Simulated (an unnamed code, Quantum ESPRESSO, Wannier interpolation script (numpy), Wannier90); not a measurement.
# free-standing triangular V monolayer, spacing 3.216 A: anomalous Hall and Nernst conductivities from Wannier functions, part 3 of 3

Wanted: a Wannier model of free-standing triangular V monolayer, spacing 3.216 A with spin–orbit coupling, checked against the run, and its Hall response.

Quantum ESPRESSO and Wannier90; PBE, plane waves, spinors with spin–orbit coupling; Wannier interpolation.

So far. Step 2 (The state with spin–orbit coupling): The run ends ferromagnetic, in the typed pattern.

## Step 9: Sums over the zone

Level of this step: Wannier interpolation of PBE plane-wave DFT on spinors with spin-orbit coupling, PseudoDojo norm-conserving fully relativistic potentials; rigid bands, intrinsic parts; majority spin along the axis (Wannier interpolation script (numpy)).

The Berry curvature peaks sharply where spin–orbit coupling splits states near the Fermi energy, so the sum is repeated on finer meshes, and a temperature smooths the occupation step.

A script takes Wannier90's subspace and gauge as they are, with no iterations of its own, and reads the exact spin matrices. Pairs of states closer than 0.02 eV are damped in the spin and orbital sums (the key broadening serves the optics alone). Meshes are rounded to multiples of the Wannier mesh, and the results are averaged over the point group, which imposes its zeros and equalities. The key l_leaves_out drops the listed p shells from the orbital operator. The cell holds 14.0 Å along the normal, vacuum included. Logs give S/cm of that cell; tables and results give the sheet's conductance, and components with a current or field along the normal have no meaning. The axis is that of the majority spin, which the programs print as a positive magnetization.

The input, berry.in:

```
seed = w
model = wannier90
reduce_mesh = true
fermi_energy = -1.71973
temperature = 300
threads = 2
electrons = 5
moments = 0.000 0.000 3.213
meshes = 60 60 1  125 125 1  190 190 1
outer_window = -6.13 22.67
frozen_window = -6.13 1.28
l_leaves_out = 2  # p shells of the metals
broadening = 0.05
plane = -0.5 -0.5 -0.0  1 0 0  0 1 0
plane_points = 61
node_window = 0.2
node_mesh = 14
```

On the command line:

```
$ python berry.py berry.in
```

Log:

```text
Wannier interpolation of Berry-phase quantities

 bands 81, functions 18, k-points 25 (5 5 1), neighbours 8
 states in the outer window: 68 to 77; frozen: 10 to 12
 subspace: Omega_I = 18.5516 A^2 [...]; least singular value of the projections 2.35e-01; [...]; share on the trial orbitals 0.9765
 total spread 31.3127 A^2
   n      centre (A)                     spread (A^2)
   1    0.0000    0.0000    7.0000     2.4615
   2    0.0000    0.0000    7.0000     2.5687
   3    0.0000    0.0000    7.0000     3.2794
   4    0.0000    0.0000    7.0000     2.9982
   5    0.0000    0.0000    7.0000     2.6951
   6    0.0000    0.0000    7.0000     2.7728
[...]
sums are averaged over 24 operations of the point group (12 with time reversal)
 Fermi level of the model for 5 electrons at 300 K: -1.6704 eV (+49 meV from the typed one)
 model ready after 1 s

 anomalous Hall conductivity at the Fermi level (S/cm)
   mesh            T = 0: yz          zx          xy    |  T: yz          zx          xy       seconds   points summed
   60   60    1          0.0         0.0       -23.9  |         0.0         0.0       -43.6       0.9      3600
  125  125    1          0.0         0.0       -30.5  |         0.0         0.0       -40.4       0.4      1625
  190  190    1          0.0         0.0       -34.3  |         0.0         0.0       -52.1       0.9      3500
 mesh 60 60 1: spin Hall z:xy x:yz y:zx      -8.9      -0.6     -13.1; orbital     705.8    -104.4      35.0; Nernst   0.000   0.000  -0.054
 mesh 125 125 1: spin Hall z:xy x:yz y:zx      -8.2      -0.6     -15.4; orbital     705.7    -104.2      34.8; Nernst   0.000   0.000   0.144
 mesh 190 190 1: spin Hall z:xy x:yz y:zx     -10.0      -0.6     -15.0; orbital     706.4    -104.3      34.9; Nernst   0.000   0.000  -0.038
 largest part removed by the averaging on the shifted mesh 60 60 1 (noise of model and mesh): ahc 0, shc 1, ohc 0

 at the Fermi level, T = 300 K: states below 5.000, density of states 2.474 /eV a cell
 anomalous Nernst conductivity yz zx xy (A/(m K)):     0.000     0.000    -0.038
 plasma energies xx yy zz (eV):    2.862    2.862    0.000
 spin moment of the model (muB):    0.000    0.000    3.912
 orbital moment about the atoms (muB):   0.0000   0.0000  -0.0482
 spin Hall conductivity ((hbar/e) S/cm); rows current, columns field
   x         0.0        0.0        0.0
             0.0        0.0       -0.6
             0.0       15.0        0.0
   y         0.0        0.0        0.6
             0.0        0.0        0.0
           -15.0        0.0        0.0
   z         0.0      -10.0        0.0
            10.0        0.0        0.0
             0.0        0.0        0.0
 orbital (atom-centred) Hall conductivity ((hbar/e) S/cm); rows current, columns field
   x         0.0        0.0        0.0
             0.0        0.0     -104.3
             0.0      -34.9        0.0
   y         0.0        0.0      104.3
             0.0        0.0        0.0
            34.9        0.0        0.0
   z         0.0      706.4        0.0
          -706.4        0.0        0.0
             0.0        0.0        0.0
[...]
curvature map on 61 x 61 points: largest |Omega| x y z (A^2)        0.0        0.0       12.1

 touching points of neighbouring bands within 0.2 eV: 19 found (0 s; the search isn't exhaustive)
    k (fractional)              lower band  E-EF (eV)  Chern number
   0.0133   0.2936   0.0000        6       0.194 line or unresolved
   0.2936   0.0133   0.0000        6       0.194 line or unresolved
  -0.4174   0.4466   0.0000        5       0.136 line or unresolved
   0.4465  -0.4174   0.0000        5       0.136 line or unresolved
   0.1559   0.1525   0.0000        6       0.149 line or unresolved
  -0.4175   0.4264   0.0000        4       0.079 line or unresolved
   0.4264  -0.4175   0.0000        4       0.079 line or unresolved
  -0.4141  -0.0558   0.0000        4       0.079 line or unresolved
  -0.0562  -0.4141   0.0000        4       0.079 line or unresolved
   0.0740   0.2393   0.0000        6       0.174 line or unresolved
   0.2392   0.0741   0.0000        6       0.174 line or unresolved
   0.0103   0.4171   0.0000        4       0.081 line or unresolved
   0.4171   0.0103   0.0000        4       0.081 line or unresolved
  -0.2757   0.3125   0.0000        6       0.189 line or unresolved
   0.3125  -0.2754   0.0000        6       0.189 line or unresolved
  -0.4628   0.0407   0.0000        5       0.175 line or unresolved
   0.0406  -0.4627   0.0000        5       0.174 line or unresolved
  -0.1343   0.3088   0.0000        6       0.151 line or unresolved
   0.3088  -0.1345   0.0000        6       0.151 line or unresolved

 done after 4 s
```

Elapsed: 4 s, on 2 threads of Arm Neoverse V2, shared host; peak memory 0.16 GiB.

Counting electrons on the dense mesh moves the Fermi energy by +49 meV from the typed one; the mesh and smearing of the self-consistent run and the miss of the model all enter. All sums of the script use the moved value.

The model follows the run's bands within 1.5 eV of the Fermi energy to 35 meV r.m.s. and 229 meV at worst, inside the 50 and 400 meV that were set as limits.

On the meshes from coarse to fine the Hall conductance at 300 K reads -0.158, -0.146 and -0.188 e²/h. The last step changes it by about 22 %, so the sum is not converged.

On the meshes from coarse to fine the spin Hall component z:xy at 300 K reads -0.032, -0.030 and -0.036 (hbar/e) e²/h. The value is small, and the last step changes it by about 0.007.

T = 300 K, mesh [190, 190, 1]. Anomalous Hall conductivity, xy against shift of the Fermi energy, zero at the neutral filling:

shift of the Fermi energy (eV), anomalous Hall conductivity, xy (e²/h) and a bar from the least value:
```
    -1.50       0.10 ####################
    -1.35       0.58 ##########################
    -1.20       0.23 ######################
    -1.05      -0.18 #################
    -0.95       0.03 ###################
    -0.80       0.27 ######################
    -0.65       0.90 ##############################
    -0.50       0.43 ########################
    -0.35       0.13 #####################
    -0.20       0.02 ###################
    -0.05      -0.16 #################
     0.00      -0.19 #################
     0.05      -0.16 #################
     0.20      -0.10 ##################
     0.35      -0.46 ##############
     0.50      -0.23 ################
     0.65      -1.57 
     0.80      -0.12 ##################
     0.95      -0.07 ##################
     1.05      -0.27 ################
     1.20       0.02 ###################
     1.35      -0.20 #################
     1.50      -0.25 ################
```

T = 300 K, mesh [190, 190, 1]. The spin Hall conductivity, z:xy by shift of the Fermi energy, zero at the neutral filling:

shift of the Fermi energy (eV), spin Hall conductivity, z:xy ((hbar/e) e²/h) and a bar from the least value:
```
    -1.50     -0.050 ###############
    -1.35     -0.262 ######
    -1.20     -0.106 ############
    -1.05      0.076 ####################
    -0.95     -0.023 ################
    -0.80     -0.123 ############
    -0.65     -0.420 
    -0.50     -0.210 ########
    -0.35     -0.060 ##############
    -0.20     -0.016 ################
    -0.05     -0.035 ###############
     0.00     -0.036 ###############
     0.05     -0.018 ################
     0.20      0.040 ##################
     0.35      0.201 #########################
     0.50      0.106 #####################
     0.65      0.335 ##############################
     0.80      0.036 ##################
     0.95     -0.005 ################
     1.05     -0.071 ##############
     1.20      0.024 ##################
     1.35      0.068 ###################
     1.50      0.036 ##################
```

Sign(Ω) log10(1 + |Ω|/Å²), Ω along z of the filled states over k along [1.0, 0.0, 0.0] and k along [0.0, 1.0, 0.0].

Values, 12 rows by 16 columns, each cell a mean:
```
-0.01  0.03  0.03  0.12  0.10  0.14  0.02  0.02 -0.01  0.00  0.01  0.00  0.00  0.01  0.00 -0.01
 0.03  0.12  0.05  0.01 -0.02 -0.01  0.01  0.06  0.09  0.03  0.01  0.00  0.00  0.00  0.00  0.01
 0.02  0.14 -0.02 -0.05 -0.05 -0.04 -0.04 -0.05 -0.03  0.01  0.13  0.01  0.00  0.00  0.00  0.01
 0.01  0.12 -0.03 -0.05  0.02  0.03  0.03  0.03 -0.01 -0.04  0.00  0.09  0.03  0.00  0.00  0.01
 0.02  0.11 -0.03 -0.04  0.03  0.06  0.13  0.14  0.07  0.02 -0.03 -0.03  0.11  0.02  0.01  0.01
 0.01  0.09 -0.01 -0.05  0.02  0.07  0.19  0.04  0.12  0.12  0.03 -0.03 -0.03  0.05  0.06 -0.01
-0.01  0.06  0.05 -0.03 -0.03  0.03  0.12  0.12  0.04  0.19  0.07  0.02 -0.05 -0.01  0.09  0.01
 0.01  0.01  0.02  0.11 -0.03 -0.03  0.02  0.07  0.14  0.13  0.06  0.03 -0.04 -0.03  0.11  0.02
 0.01  0.00  0.00  0.03  0.09  0.00 -0.04 -0.01  0.03  0.03  0.03  0.02 -0.05 -0.03  0.12  0.01
 0.01  0.00  0.00  0.00  0.01  0.13  0.01 -0.03 -0.05 -0.04 -0.04 -0.05 -0.05 -0.02  0.14  0.02
 0.01  0.00  0.00  0.00  0.00  0.01  0.03  0.09  0.06  0.01 -0.01 -0.02  0.01  0.05  0.12  0.03
-0.01  0.00  0.01  0.00  0.00  0.01  0.00 -0.01  0.02  0.02  0.14  0.10  0.12  0.03  0.03 -0.01
```
Columns: k along [1.0, 0.0, 0.0] from -0.5 to 0.5; rows upwards: k along [0.0, 1.0, 0.0] from -0.5 to 0.5.

## Step 10: Summary of results

```
state                                                     : ferromagnetic
anomalous Hall conductivity at 300 K, σ_xy                : -0.188 e²/h
anomalous Nernst conductivity at 300 K                    : -0.053 nA/K, in doubt
spin Hall conductivity z:xy (spin:current,field) at 300 K : -0.036 (hbar/e) e²/h
Wannier functions                                         : 18, miss along the path 35 meV r.m.s. near the Fermi energy
```

**Reading.** At 300 K the intrinsic Hall conductivity of the sheet is -0.188 e²/h (in doubt, see below). The spin Hall conductivity z:xy is -0.036 (hbar/e) e²/h. Within ±1.0 eV this spin Hall component is largest in size, about -0.55, with the Fermi energy shifted by -0.60 eV, and it changes sign in that range; away from zero shift the mesh wasn't checked. In doubt: the Hall value (not converged in the mesh) and the Nernst value (not converged in the mesh). A shift of the Fermi energy by ±0.1 eV moves the largest component between -0.188 and -0.046 e²/h, so doping, disorder or another functional can change it much. The curvature on the map reaches about 12 Å². In the results only the spin Hall component with the spin along the moments is given; where spin–orbit splittings are small, it also hangs on the damping of close pairs (0.02 eV here). Only the intrinsic part is computed; wherever there are carriers, scattering adds side-jump and skew parts of either sign. The typed magnetic state was kept; it was not shown to be the lowest, and a real sample may order otherwise. The atoms were not relaxed.

[Logs and program files are shortened in this print: banners, set-up blocks, solver, clock and traceback lines can be left out without a mark of their own.]

[Logs are printed without paths, hosts, clocks, repeated set-up lines and the standing remarks that a program may print on its own settings, such as how far it seeks lower states.]

[Hosts, paths, dates, database ids (printed as entryN), source tags and the programs' standing remarks are cut or masked in the printed files.]

[Where a cell is said to come from a database of computed structures, the database is the Materials Project.]

[Lattice constants of own cells that a recipe calls measured were typed without a cited source.]

[This study's Quantum ESPRESSO runs used version 7.5.]
